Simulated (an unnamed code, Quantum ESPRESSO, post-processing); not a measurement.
# Ba(100), 5 layers: capacitance across a vacuum gap, part 4 of 6

Aim: potential against charge for Ba(100), 5 layers facing a metal electrode, and the capacitance that follows.

Quantum ESPRESSO 7.5; plane-wave DFT, PBE, GBRV ultrasoft pseudopotentials; geometry by the unnamed code with PAW datasets.

So far. Step 7 (Self-consistent run: charge 0.0756 e): The electrode's potential over the Fermi level goes from 3.296 to 4.313 eV, the far face's from 2.366 to 2.368 eV.

## (8) Ground state: charge 0.1512 e

q5.in

```
&control
  prefix = 'q5'
  outdir = './out'
  pseudo_dir = './pseudo'
  calculation = 'scf'
  tprnfor = .true.
/
&system
  ibrav = 0
  nat = 5
  ntyp = 1
  ecutwfc = 40
  ecutrho = 200
  occupations = 'smearing'
  smearing = 'mv'
  degauss = 0.02
  assume_isolated = 'esm'
  esm_bc = 'bc3'
  tot_charge = 0.1512
/
&electrons
  conv_thr = 1e-08
  mixing_beta = 0.4
  electron_maxstep = 120
  mixing_mode = 'local-TF'
  startingpot = 'file'
/
ATOMIC_SPECIES
  Ba  137.3270  ba_pbe_v1.uspp.F.UPF
CELL_PARAMETERS angstrom
  5.02000000000000 0.00000000000000 0.00000000000000
  0.00000000000000 5.02000000000000 0.00000000000000
  0.00000000000000 0.00000000000000 25.04000000000000
ATOMIC_POSITIONS crystal
  Ba  0.000000000000 0.000000000000 -0.141506077366
  Ba  0.500000000000 0.500000000000 -0.041266460766
  Ba  0.000000000000 0.000000000000 0.058973155834
  Ba  0.500000000000 0.500000000000 0.156875453567
  Ba  0.000000000000 0.000000000000 0.261314384075
K_POINTS automatic
  6 6 1 0 0 0
```

Started as:

```sh
$ cp -r out/q4.save out/q5.save
$ OMP_NUM_THREADS=1 mpirun -n 4 pw.x -nk 2 -in q5.in > q5.out
```

The log of the run:

```text
[banner, memory and clock lines left out]
Program PWSCF v.7.5 starts
[...]
Message from routine setup:
[...]
number of electrons       =        49.85
     number of Kohn-Sham states=           30
     kinetic-energy cutoff     =      40.0000  Ry
     charge density cutoff     =     200.0000  Ry
[...]
number of k points=    10  Marzari-Vanderbilt smearing, width (Ry)=  0.0200
[...]
Dense  grid:   203501 G-vectors     FFT dimensions: (  45,  45, 216)
[...]
The initial density is read from file :
[...]
negative rho (up, down):  4.454E-01 0.000E+00
     Starting wfcs are   65 randomized atomic wfcs
[...]
negative rho (up, down):  4.472E-01 0.000E+00
[...]
estimated scf accuracy    <      10.85694376 Ry
[...]
negative rho (up, down):  4.477E-01 0.000E+00
[...]
estimated scf accuracy    <       3.33367452 Ry
[...]
negative rho (up, down):  4.493E-01 0.000E+00
[...]
estimated scf accuracy    <       1.48724650 Ry
[...]
negative rho (up, down):  4.450E-01 0.000E+00
[...]
estimated scf accuracy    <       0.96276335 Ry
[...]
negative rho (up, down):  4.428E-01 0.000E+00
[...]
estimated scf accuracy    <       0.46101140 Ry
[...]
negative rho (up, down):  4.428E-01 0.000E+00
[...]
estimated scf accuracy    <       0.05174931 Ry
[...]
negative rho (up, down):  4.450E-01 0.000E+00
[...]
estimated scf accuracy    <       1.04590607 Ry
[...]
negative rho (up, down):  4.506E-01 0.000E+00
[...]
estimated scf accuracy    <       1.36402514 Ry
[...]
negative rho (up, down):  4.585E-01 0.000E+00
[...]
estimated scf accuracy    <       3.77183016 Ry
[...]
negative rho (up, down):  4.593E-01 0.000E+00
[...]
estimated scf accuracy    <       5.81288240 Ry
[...]
negative rho (up, down):  4.567E-01 0.000E+00
[...]
estimated scf accuracy    <       6.03697543 Ry
[...]
negative rho (up, down):  4.508E-01 0.000E+00
[...]
estimated scf accuracy    <       6.38925390 Ry
[...]
negative rho (up, down):  4.461E-01 0.000E+00
[...]
estimated scf accuracy    <       0.00000031 Ry
[...]
negative rho (up, down):  4.461E-01 0.000E+00
[...]
estimated scf accuracy    <       0.00000013 Ry
[...]
negative rho (up, down):  4.461E-01 0.000E+00
[...]
estimated scf accuracy    <       0.00000029 Ry
[...]
negative rho (up, down):  4.461E-01 0.000E+00
[...]
estimated scf accuracy    <       0.00000016 Ry
[...]
negative rho (up, down):  4.461E-01 0.000E+00
[...]
estimated scf accuracy    <       0.00000006 Ry
[...]
negative rho (up, down):  4.461E-01 0.000E+00
[...]
estimated scf accuracy    <       0.00000005 Ry
[...]
negative rho (up, down):  4.461E-01 0.000E+00
[...]
estimated scf accuracy    <       0.00000006 Ry
[...]
negative rho (up, down):  4.461E-01 0.000E+00
[...]
estimated scf accuracy    <       0.00000007 Ry
[...]
negative rho (up, down):  4.461E-01 0.000E+00
[...]
estimated scf accuracy    <       0.00000002 Ry
[...]
negative rho (up, down):  4.461E-01 0.000E+00
[...]
the Fermi energy is    -6.5244 ev
!    total energy              =    -351.26922658 Ry
     estimated scf accuracy    <          3.7E-09 Ry
     smearing contrib. (-TS)   =      -0.00070987 Ry
     internal energy E=F+TS    =    -351.26851671 Ry
[...]
one-electron contribution =  -11889.09628851 Ry
     hartree contribution      =    5932.02598053 Ry
     xc contribution           =    -137.82810390 Ry
     ewald contribution        =    5743.62989518 Ry
     convergence has been achieved in  58 iterations
     negative rho (up, down):  4.461E-01 0.000E+00
[...]
Total force =     0.007701     Total SCF correction =     0.000212
[...]
```

Numbers from this step:

* Fermi energy: -6.524 eV
* vacuum line at the lower end of the cell, over the Fermi level: 2.362 eV
* slope of the potential above: 1.087 eV/Å
* vacuum line at the upper end of the cell, over the Fermi level: 6.526 eV

The electrode's potential over the Fermi level goes from 4.313 to 6.526 eV, the far face's from 2.368 to 2.362 eV.

Gauss's law asks for a slope of 180.95 q/A = 1.086 eV/Å in the gap; the run gives 1.087.

Each curve counts from the Fermi level of its own run.

The potential energy (potential at -0.0756 e) oscillates, so the rows of the table below give means over windows of 2.5 Å about each position, cut where the curve ends. Its maxima inside the range that stand out by 2 % of the span (Å: eV): -2.2: -0.667, 0.2: -0.539, 2.7: -0.793, 5.2: -0.317, 9.3: 2.11. Its minima: -3.5: -3.73, -1.0: -3.25, 1.5: -3.39, 3.9: -3.25, 6.5: -3.78.

The runs together. Table of potential energy by z; means over each step:

```
 z (Å)  potential at -0.0756 e (eV)  potential at -0.0378 e (eV)  potential at 0 e (eV)  potential at 0.0378 e (eV)  potential at 0.0756 e (eV)  potential at 0.1512 e (eV)
-11.27                         2.40                         2.38                   2.37                        2.37                        2.37                        2.36
 -8.77                         2.38                         2.37                   2.37                        2.36                        2.36                        2.36
 -6.27                         2.05                         2.04                   2.04                        2.04                        2.04                        2.04
 -3.77                        -2.09                        -2.10                  -2.09                       -2.10                       -2.09                       -2.10
 -1.27                        -2.08                        -2.08                  -2.08                       -2.09                       -2.08                       -2.09
  1.23                        -2.16                        -2.16                  -2.16                       -2.16                       -2.16                       -2.17
  3.73                        -2.10                        -2.10                  -2.10                       -2.10                       -2.10                       -2.11
  6.23                        -2.26                        -2.25                  -2.24                       -2.23                       -2.22                       -2.22
  8.73                         1.56                         1.54                   1.57                        1.63                        1.74                        2.05
 11.23                         1.45                         1.84                   2.34                        2.93                        3.59                        5.08
```

## (9) Potential against charge, and the capacitance

This step gave:

| Item | Value |
| --- | --- |
| mean capacitance (straight-line fit) | 2.479 μF/cm² |
| effective gap ε₀/C | 3.571 Å |

The electrode's potential less the Fermi level by charge of the slab:

```csv
charge of the slab (1e13 e/cm²),electrode's potential less the Fermi level (eV)
-3.00,0.770
-1.50,1.50
0.00,2.35
1.50,3.30
3.00,4.31
6.00,6.53
```

The differential capacitance by charge of the slab:

| charge of the slab (1e13 e/cm²) | differential capacitance (μF/cm²) |
| --- | --- |
| -2.25 | 3.29 |
| -0.75 | 2.82 |
| 0.75 | 2.55 |
| 2.25 | 2.36 |
| 4.50 | 2.17 |

## (10) Ground state: constant Fermi level -3.5 eV

GC-SCF turns the question round: the Fermi level is set (gcscf_mu, against the electrode) and the charge is found.

mu0.in is the input of step 8 with these lines changed:

```diff
@@ -1,3 +1,3 @@
 &control
-  prefix = 'q5'
+  prefix = 'mu0'
   outdir = './out'
@@ -18,10 +18,14 @@
   esm_bc = 'bc3'
-  tot_charge = 0.1512
+  lgcscf = .true.
+  gcscf_mu = -3.5
+  gcscf_conv_thr = 0.001
 /
 &electrons
-  conv_thr = 1e-08
-  mixing_beta = 0.4
-  electron_maxstep = 120
-  mixing_mode = 'local-TF'
-  startingpot = 'file'
+  conv_thr = 1e-09
+  mixing_beta = 0.2
+  electron_maxstep = 160
+  mixing_mode = 'TF'
+  diagonalization = 'rmm-davidson'
+  diago_rmm_conv = .false.
+  diago_full_acc = .true.
 /
```

Started as:

```sh
$ OMP_NUM_THREADS=1 mpirun -n 4 pw.x -nk 2 -in mu0.in > mu0.out
```

The log of the run:

```text
[banner, memory and clock lines left out]
Program PWSCF v.7.5 starts
[citation notice left out]

[...]
Message from routine iosys:
[...]
Message from routine setup:
[...]
bravais-lattice index     =            0
     lattice parameter (alat)  =       9.4864  a.u.
     unit-cell volume          =    4258.3206 (a.u.)^3
     number of atoms/cell      =            5
     number of atomic types    =            1
     number of electrons       =        50.00
     number of Kohn-Sham states=           30
     kinetic-energy cutoff     =      40.0000  Ry
     charge density cutoff     =     200.0000  Ry
     scf convergence threshold =      1.0E-09
     mixing beta               =       0.2000
     number of iterations used =            8  TF        mixing
     Exchange-correlation= SLA  PW   PBE  PBE
                           (   1   4   3   4   0   0   0)

     Effective Screening Medium Method
     Boundary Conditions: Vacuum-Slab-Metal
     total charge in unit cell        =   0.0000
     grid points for fit at edges     =        4

     >>>>> Grand-Canonical SCF is activated <<<<<
     Initial Total Charge  =     0.000000 e
     Target Fermi Energy   =    -3.500000 eV
     Thr. of Fermi Energy  =     0.001000 eV
     Wave-shift of Kerker  =     0.400000 bohr^-1
     Wave-shift of Hartree =     1.500000 bohr^-1
     Mixing Rate of Fermi  =     0.050000

[...]
PseudoPot. # 1 for Ba read from file:
     ./pseudo/ba_pbe_v1.uspp.F.UPF
     Pseudo is Ultrasoft + core correction, Zval = 10.0
     Generated by new atomic code, or converted to UPF format
     Using radial grid of  907 points,  7 beta functions with:
                l(1) =   0
                l(2) =   0
                l(3) =   1
                l(4) =   1
                l(5) =   2
                l(6) =   2
                l(7) =   3
     Q(r) pseudized with  6 coefficients,  rinner =    1.700   1.700   1.700
                                                       1.700   1.700   1.700
                                                       1.700

     atomic species   valence    mass     pseudopotential
     Ba               10.00   137.32700     Ba( 1.00)

      8 Sym. Ops. (no inversion) found

[...]
number of k points=    10  Marzari-Vanderbilt smearing, width (Ry)=  0.0200
[...]
Dense  grid:   203501 G-vectors     FFT dimensions: (  45,  45, 216)

     Smooth grid:   145351 G-vectors     FFT dimensions: (  40,  40, 192)

     Initial potential from superposition of free atoms

     starting charge      49.9250, renormalised to      50.0000

     negative rho (up, down):  4.771E-01 0.000E+00
     Starting wfcs are   65 randomized atomic wfcs

     Self-consistent Calculation

     iteration #  1     ecut=    40.00 Ry     beta= 0.20
     Davidson diagonalization with overlap
     ethr =  1.00E-05,  avg # of iterations = 26.8

     negative rho (up, down):  4.705E-01 0.000E+00

     total energy              =    -351.29973287 Ry
     estimated scf accuracy    <       0.02733408 Ry

     total charge of GC-SCF    =      -0.01630434 e
     the Fermi energy          =      -4.69775181 eV
                        (error :       1.19775181 eV)

     iteration #  2     ecut=    40.00 Ry     beta= 0.20
[...]
negative rho (up, down):  4.670E-01 0.000E+00

[...]
total energy              =    -351.28604832 Ry
     estimated scf accuracy    <       0.01738694 Ry

     total charge of GC-SCF    =      -0.01226523 e
     the Fermi energy          =      -3.11380425 eV
                        (error :       0.38619575 eV)

     iteration #  3     ecut=    40.00 Ry     beta= 0.20
     RMM-DIIS diagonalization
     c_bands:  2 eigenvalues not converged
     c_bands:  2 eigenvalues not converged
     c_bands:  2 eigenvalues not converged
     c_bands:  1 eigenvalues not converged
[...]
negative rho (up, down):  4.629E-01 0.000E+00

[...]
total energy              =    -351.32718525 Ry
     estimated scf accuracy    <       0.01581712 Ry

     total charge of GC-SCF    =      -0.01215149 e
     the Fermi energy          =      -3.68553464 eV
                        (error :       0.18553464 eV)

     iteration #  4     ecut=    40.00 Ry     beta= 0.20
     RMM-DIIS diagonalization
[...]
negative rho (up, down):  4.514E-01 0.000E+00

[...]
total energy              =    -351.31750404 Ry
     estimated scf accuracy    <       0.00666795 Ry

     total charge of GC-SCF    =      -0.00062028 e
     the Fermi energy          =      -3.35150327 eV
                        (error :       0.14849673 eV)

     iteration #  5     ecut=    40.00 Ry     beta= 0.20
[...]
negative rho (up, down):  4.433E-01 0.000E+00

[...]
total energy              =    -351.32073042 Ry
     estimated scf accuracy    <       0.00217256 Ry

     total charge of GC-SCF    =       0.01094414 e
     the Fermi energy          =      -3.23959526 eV
                        (error :       0.26040474 eV)

     iteration #  6     ecut=    40.00 Ry     beta= 0.20
     RMM-DIIS diagonalization
     c_bands:  2 eigenvalues not converged
[...]
negative rho (up, down):  4.466E-01 0.000E+00

[...]
total energy              =    -351.32540646 Ry
     estimated scf accuracy    <       0.00078529 Ry

     total charge of GC-SCF    =       0.01031917 e
     the Fermi energy          =      -3.40935351 eV
                        (error :       0.09064649 eV)

[...]
iteration # 28     ecut=    40.00 Ry     beta= 0.20
     RMM-DIIS diagonalization
     c_bands:  1 eigenvalues not converged
[...]
negative rho (up, down):  4.461E-01 0.000E+00

[...]
total energy              =    -351.32007896 Ry
     estimated scf accuracy    <          2.9E-09 Ry

     total charge of GC-SCF    =       0.04559917 e
     the Fermi energy          =      -3.50001168 eV
                        (error :       0.00001168 eV)

     iteration # 29     ecut=    40.00 Ry     beta= 0.20
     RMM-DIIS diagonalization
[...]
negative rho (up, down):  4.461E-01 0.000E+00

[...]
total energy              =    -351.32013798 Ry
     estimated scf accuracy    <          1.6E-09 Ry

     total charge of GC-SCF    =       0.04560307 e
     the Fermi energy          =      -3.49993832 eV
                        (error :       0.00006168 eV)

     iteration # 30     ecut=    40.00 Ry     beta= 0.20
[...]
c_bands:  1 eigenvalues not converged
     c_bands:  1 eigenvalues not converged
[...]
negative rho (up, down):  4.461E-01 0.000E+00

[...]
total energy              =    -351.32015331 Ry
     estimated scf accuracy    <          1.5E-09 Ry

     total charge of GC-SCF    =       0.04557712 e
     the Fermi energy          =      -3.49997706 eV
                        (error :       0.00002294 eV)

     iteration # 31     ecut=    40.00 Ry     beta= 0.20
     RMM-DIIS diagonalization
[...]
negative rho (up, down):  4.461E-01 0.000E+00

[...]
End of self-consistent calculation

          k = 0.0000 0.0000 0.0000 ( 18323 PWs)   bands (ev):

   -33.0726 -33.0171 -32.3512 -32.3096 -32.2900 -18.2640 -18.2171 -18.1565
   -18.1565 -18.1093 -18.1093 -17.6149 -17.5778 -17.5778 -17.5407 -17.4339
   -17.4339 -17.3866 -17.3411 -17.3411  -6.0403  -5.4856  -4.6922  -3.9980
    -3.9227  -3.9164  -3.5515  -2.9309  -2.7716  -2.5668

          k = 0.0000 0.1667 0.0000 ( 18239 PWs)   bands (ev):

   -33.0719 -33.0163 -32.3471 -32.3094 -32.2923 -18.2637 -18.2174 -18.1771
   -18.1536 -18.1306 -18.1057 -17.6307 -17.6186 -17.5621 -17.5038 -17.4687
   -17.4340 -17.3598 -17.3586 -17.3560  -5.7967  -5.2818  -4.5534  -3.9176
    -3.8205  -3.7464  -3.4377  -2.9600  -2.7278  -2.5747

[...]
the Fermi energy is    -3.4999 ev

!    total energy              =    -351.32019727 Ry
     estimated scf accuracy    <          9.9E-10 Ry

!    total charge of GC-SCF    =       0.04561774 e
     smearing contrib. (-TS)   =      -0.00068196 Ry
     internal energy E=F+TS    =    -351.31951531 Ry

     The total energy is F=E-TS. E is the sum of the following terms:
     one-electron contribution =  -11900.20961529 Ry
     hartree contribution      =    5943.12658666 Ry
     xc contribution           =    -137.85464691 Ry
     ewald contribution        =    5743.62989518 Ry
     pot.stat. contrib. (-muN) =      -0.01173495 Ry

     convergence has been achieved in  31 iterations

     negative rho (up, down):  4.461E-01 0.000E+00

     Forces acting on atoms (cartesian axes, Ry/au):

     atom    1 type  1   force =     0.00000000    0.00000000   -0.00315462
     atom    2 type  1   force =     0.00000000    0.00000000    0.00446552
     atom    3 type  1   force =     0.00000000    0.00000000   -0.00172561
     atom    4 type  1   force =     0.00000000    0.00000000   -0.00023717
     atom    5 type  1   force =     0.00000000    0.00000000    0.00085725

     Total force =     0.005802     Total SCF correction =     0.000126

[...]
```

Read from the output:

```
Fermi energy                                                   : -3.500 eV
charge found by GC-SCF                                         : 0.04562 e
vacuum line at the lower end of the cell, over the Fermi level : 2.371 eV
slope of the potential above                                   : 0.3292 eV/Å
vacuum line at the upper end of the cell, over the Fermi level : 3.501 eV
```

The potential energy, planar mean oscillates, so the rows of the table below give means over windows of 2.44 Å about each position, cut where the curve ends. Its maxima inside the range that stand out by 2 % of the span (Å: eV): -2.2: -0.665, 0.2: -0.541, 2.7: -0.792, 5.2: -0.279. Its minima: -3.5: -3.73, -1.0: -3.25, 1.5: -3.39, 3.9: -3.26, 6.5: -3.73.

Electrostatic potential energy of an electron; zero at the Fermi level. Potential energy, planar mean against z; means over each step:

| z (Å) | potential energy, planar mean (eV) |
| --- | --- |
| -11.30 | 2.37 |
| -8.86 | 2.37 |
| -6.42 | 2.12 |
| -3.98 | -1.91 |
| -1.54 | -2.11 |
| 0.90 | -2.13 |
| 3.34 | -2.18 |
| 5.78 | -2.10 |
| 8.22 | 0.732 |
| 10.66 | 2.87 |

Gauss's law asks for a slope of 180.95 q/A = 0.328 eV/Å in the gap; the run gives 0.329.

(Continued in part 5 of 6.)

[Logs are printed without paths, hosts, clocks, repeated set-up lines and the standing remarks that a program may print on its own settings, such as how far it seeks lower states.]

[Hosts, paths, dates, database ids (printed as entryN), source tags and the programs' standing remarks are cut or masked in the printed files.]

[Maps of the electrostatic potential energy from the unnamed code leave out the sawtooth potential of an applied field or a dipole correction, so their vacuum need not be flat; planar profiles and work functions include it.]
